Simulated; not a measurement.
# Offsets and T(E) for ZnSe/CdS, part 3 of 3

Aim: the band alignment of ZnSe/CdS and what a thin layer of the second crystal passes. The lead is ZnSe zinc blende(111) and the layer set into it CdS zinc blende(111), on a common net of side 4.2 Å (+3.5 % and +0.0 % against typed lattice constants near PBE's). Layer spacings come from each crystal relaxed along the normal on that net, and the joins take bond lengths estimated from both crystals. The first steps treat the bulk crystals alone. PBEsol has lattice constants of its own, so the true strain differs.

PBEsol DFT, plane waves, PAW files (the session's first sound run).

So far. Step 11 (Aligning the bands): The valence offset is -0.42 eV. The program warns that the averaged potential varies by up to 0.12 eV inside a window, over its limit of 0.03 eV, so these middles are not quite bulk-like. The climbs have opposite signs, a built-in field, so the offset depends on where the windows lie.

## (14) T(E) with relaxed joins, stack ZnSe 10 / CdS 10, barrier thickness 16.66 Å

This step: PBEsol DFT, plane waves, PAW files; ballistic transmission by layer matching, the first crystal as both leads.

T(E) again on the relaxed positions.

input.yaml

```yaml
crystal:
  lattice:
    - [4.2, 0.0, 0.0]
    - [-2.1, 3.6373066959, 0.0]
    - [2.1, -1.2124355653, 32.2405641475]
  atoms:
    - { symbol: Se, position: [-2.812e-06, 2.812e-06, 5.2608e-06] }
    - { symbol: Zn, position: [0.326119724, 0.673880276, 0.0216379462] }
    - { symbol: Se, position: [0.30081781, 0.69918219, 0.0975465699] }
    - { symbol: Zn, position: [0.626894094, 0.373105906, 0.1193177179] }
    - { symbol: Se, position: [0.6016356201, 0.3983643799, 0.1950931398] }
    - { symbol: Zn, position: [-0.0722880959, 0.0722880959, 0.2168642877] }
    - { symbol: Se, position: [-0.0975465699, 0.0975465699, 0.2926397097] }
    - { symbol: Zn, position: [0.2285297141, 0.7714702859, 0.3144108576] }
    - { symbol: Se, position: [0.2032476326, 0.7967523674, 0.3902608846] }
    - { symbol: Zn, position: [0.5293054522, 0.4706945478, 0.4120875311] }
    - { symbol: S, position: [0.5053550486, 0.4946449514, 0.483940046] }
    - { symbol: Cd, position: [-0.169309083, 0.169309083, 0.5079325912] }
    - { symbol: S, position: [-0.1954076858, 0.1954076858, 0.586226136] }
    - { symbol: Cd, position: [0.1298395564, 0.8701604436, 0.610484534] }
    - { symbol: S, position: [0.1037487741, 0.8962512259, 0.688756114] }
    - { symbol: Cd, position: [0.4290068866, 0.5709931134, 0.7129818361] }
    - { symbol: S, position: [0.4029145503, 0.5970854497, 0.7912558441] }
    - { symbol: Cd, position: [-0.2718185321, 0.2718185321, 0.815455127] }
    - { symbol: S, position: [-0.297913185, 0.297913185, 0.8937369031] }
    - { symbol: Cd, position: [0.0272809783, 0.9727190217, 0.9181546529] }
kpoints:
  mp_grid: { grid: [8, 8, 1] }
scf:
  occupations: { method: fermi_dirac, width: 0.02585 }
  max_iter: 120
hamiltonian:
  xc: pbesol
output:
  eigenvalues: true
  dos: null
  transmission:
    leads: [[4, 6]]
    kpoints: [[0.0, 0.0], [-0.0417, 0.0208]]
    e_range: [-1.87, 2.33]
    de: 0.05
  write_potential: true
  write_density: true
  volumetric_format: npy
checkpoint:
  write: relaxed.run
  compress: false
  write_wavefunctions: false
```

Command:

```sh
> dft run input.yaml --threads 4 --pin off --max-ram 10240MiB --backend cpu --events-out ev --progress --plain --runs-dir out
```

Wall time 69 s (4 threads of Arm Neoverse V2, shared host); peak memory 2.5 GiB; 4.5 min of CPU time.

This step gave:

```yaml
free_energy: -88882.8884 eV
fermi_energy: 6.802 eV
potential_step_in_the_lower_lead: 54.8 meV
```

One spin. The transmission, mean over the listed wavevectors by energy, zero at the Fermi level:

energy (eV), transmission, mean over the listed wavevectors and a bar:
```
   -1.820       0.93 ##########
   -1.620       0.96 ###########
   -1.420       1.55 #################
   -1.220       2.74 ##############################
   -1.020       2.70 #############################
   -0.820       1.69 ###################
   -0.620       0.64 #######
   -0.420       0.28 ###
   -0.220       0.01 
   -0.020       0.00 
    0.180       0.00 
    0.380       0.00 
    0.580       0.29 ###
    0.780       0.90 ##########
    0.980       1.00 ###########
    1.180       0.98 ###########
    1.380       0.96 ##########
    1.580       0.98 ###########
    1.780       0.69 ########
    1.980       0.00 
    2.180       0.00
```

At the listed wavevectors the lead's channels close after -0.22 eV and open again at +0.53 eV (grid energies). At +0.73 eV, 0.2 eV over the upper of these grid energies, the mean transmission is 0.77, and at -0.42 eV it is 0.28. In the worse lead the potential repeats within 55 meV, which the program flags as too much for a lead, so a field runs through the lead, as a polar stacking gives, or the lead is short.

## (15) Band offsets on the relaxed joins

This step: Band offsets by the line-up of averaged potentials, PBEsol DFT, plane waves, PAW files.

The spacings at the joins set the interface dipole, so the alignment is repeated on the relaxed stack.

align.yaml

```yaml
offset:
  left: { bulk: { run: ZnSe.run }, window: [4.408, 9.603], period: 3.145 }
  right: { bulk: { run: CdS.run }, window: [20.31, 25.863], period: 3.3032 }
  interface: { run: relaxed.run, axis: 3 }
```

Command:

```sh
> dft align-bands align.yaml -- --threads 4 --pin off
```

Elapsed: 0.07 s, on 4 threads.

Numbers from this step:

```yaml
valence_band_offset: -0.3664 eV
conduction_band_offset: -0.2312 eV
line_up_of_the_mean_potentials: -0.2150 eV
climb_of_the_potential_across_the_left_window: -0.07484 eV
climb_of_the_potential_across_the_right_window: 0.08745 eV
```

The valence offset is -0.37 eV. The program warns that the averaged potential varies by up to 0.087 eV inside a window, over its limit of 0.03 eV, so these middles are not quite bulk-like. The climbs have opposite signs, a built-in field, so the offset depends on where the windows lie. By hand: the valence edge lies +1.303 eV from the mean potential in the first crystal and +1.152 eV in the second, and the means differ by -0.215 eV across the join, so the offset is (+1.152) − (+1.303) + (-0.215) = -0.366 eV.

## (16) A check of the settings: output.transmission.temperature = 150.0

This step: PBEsol DFT, plane waves, PAW files; ballistic transmission by layer matching, the first crystal as both leads; changed: output.transmission.temperature = 150.0.

System of this step: ZnSe (10) / CdS (2). The cell holds 12 atoms: 5 Se, 5 Zn, 1 S and 1 Cd. Its edges and angles: a = 4.200 Å, b = 4.200 Å, c = 19.028 Å, α = 90.0°, β = 90.0°, γ = 120.0°. Regions: 0: ZnSe, 10 atoms (5 Se and 5 Zn); 1: CdS, 2 atoms (1 S and 1 Cd). The structure's axis is c.

This run repeats an earlier one, its twin (the barrier run, ZnSe 10 / CdS 2), with one setting changed (output.transmission.temperature; files written aside). It is meant to test how the leads' temperature enters. Where the input is shown as a difference, that is against the step before, not the twin.

input.yaml

```yaml
crystal:
  lattice:
    - [4.2, 0.0, 0.0]
    - [-2.1, 3.6373066959, 0.0]
    - [0.0, 0.0, 19.0279386043]
  atoms:
    - { symbol: Se, position: [0.0, 0.0, 0.0] }
    - { symbol: Zn, position: [0.3333333333, 0.6666666667, 0.036888604] }
    - { symbol: Se, position: [0.3333333333, 0.6666666667, 0.1652809855] }
    - { symbol: Zn, position: [0.6666666667, 0.3333333333, 0.2021695895] }
    - { symbol: Se, position: [0.6666666667, 0.3333333333, 0.3305619709] }
    - { symbol: Zn, position: [0.0, 0.0, 0.3674505749] }
    - { symbol: Se, position: [0.0, 0.0, 0.4958429564] }
    - { symbol: Zn, position: [0.3333333333, 0.6666666667, 0.5327315604] }
    - { symbol: Se, position: [0.3333333333, 0.6666666667, 0.6611239418] }
    - { symbol: Zn, position: [0.6666666667, 0.3333333333, 0.6980125458] }
    - { symbol: S, position: [0.6666666667, 0.3333333333, 0.8189960242] }
    - { symbol: Cd, position: [0.0, 0.0, 0.8595714305] }
kpoints:
  mp_grid: { grid: [8, 8, 1] }
scf:
  occupations: { method: fermi_dirac, width: 0.02585 }
  max_iter: 120
hamiltonian:
  xc: pbesol
output:
  eigenvalues: true
  transmission:
    leads: [[4, 6]]
    kpoints: [[0.0, 0.0], [-0.0417, 0.0208]]
    e_range: [-1.87, 2.33]
    de: 0.05
    temperature: 150.0
  write_potential: true
  write_density: true
  volumetric_format: npy
```

Command:

```sh
> dft run input.yaml --threads 4 --pin off --max-ram 10240MiB --backend cpu --events-out ev --progress --plain --runs-dir out
```

The job ended after 15 s (4 threads; peak memory 0.97 GiB).

Numbers from this step:

| Quantity | Value |
| --- | --- |
| free energy | -52602.0384 eV |
| Fermi energy | 6.582 eV |
| potential step in the lower lead | 20.8 meV |

One spin. The transmission, mean over the listed wavevectors by energy, zero at the Fermi level:

| energy (eV) | transmission, mean over the listed wavevectors |
| --- | --- |
| -1.87 | 0.937 |
| -1.77 | 0.937 |
| -1.62 | 0.982 |
| -1.52 | 1.40 |
| -1.42 | 1.77 |
| -1.32 | 1.96 |
| -1.17 | 2.10 |
| -1.07 | 2.16 |
| -0.97 | 2.21 |
| -0.92 | 2.22 |
| -0.87 | 2.21 |
| -0.72 | 1.83 |
| -0.62 | 1.23 |
| -0.52 | 0.911 |
| -0.37 | 0.774 |
| -0.27 | 0 |
| -0.17 | 0 |
| -0.07 | 0 |
| -0.02 | 0 |
| 0.08 | 0 |
| 0.18 | 0 |
| 0.28 | 0 |
| 0.38 | 0 |
| 0.53 | 0.477 |
| 0.63 | 0.890 |
| 0.73 | 0.979 |
| 0.83 | 0.992 |
| 0.98 | 0.995 |
| 1.08 | 0.993 |
| 1.18 | 0.988 |
| 1.33 | 0.974 |
| 1.43 | 0.997 |
| 1.53 | 1.02 |
| 1.63 | 0.985 |
| 1.78 | 0.220 |
| 1.88 | 0 |
| 1.98 | 0 |
| 2.08 | 0 |
| 2.23 | 0 |
| 2.33 | 0 |

The temperature enters the conductance and not T(E) itself. No conductance was computed here for it to change.

## (17) What came out

```
valence-band offset (barrier less lead)    : -0.425 eV
conduction-band offset (barrier less lead) : -0.290 eV
valence-band offset, relaxed joins         : -0.366 eV
conduction-band offset, relaxed joins      : -0.231 eV
```

In words: On joins as laid the valence offset is -0.42 eV and the conduction offset -0.29 eV. The gaps are staggered (type II): the layer blocks holes and collects electrons. The averaged potential climbs by up to 0.12 eV across a window, a built-in field, so the offset depends on where it is read. The offsets join the lowest edges, whatever their valley, so carriers of one wavevector can meet a higher barrier. On relaxed joins the offsets are -0.37 and -0.23 eV, of the same type. A semilocal functional narrows gaps, and that error enters the offsets. The transmission is the mean over the listed wavevectors alone, without spin-orbit coupling.

[Logs are printed without paths, hosts, clocks, repeated set-up lines and the standing remarks that a program may print on its own settings, such as how far it seeks lower states.]

[Hosts, paths, dates, database ids (printed as entryN), source tags and the programs' standing remarks are cut or masked in the printed files.]
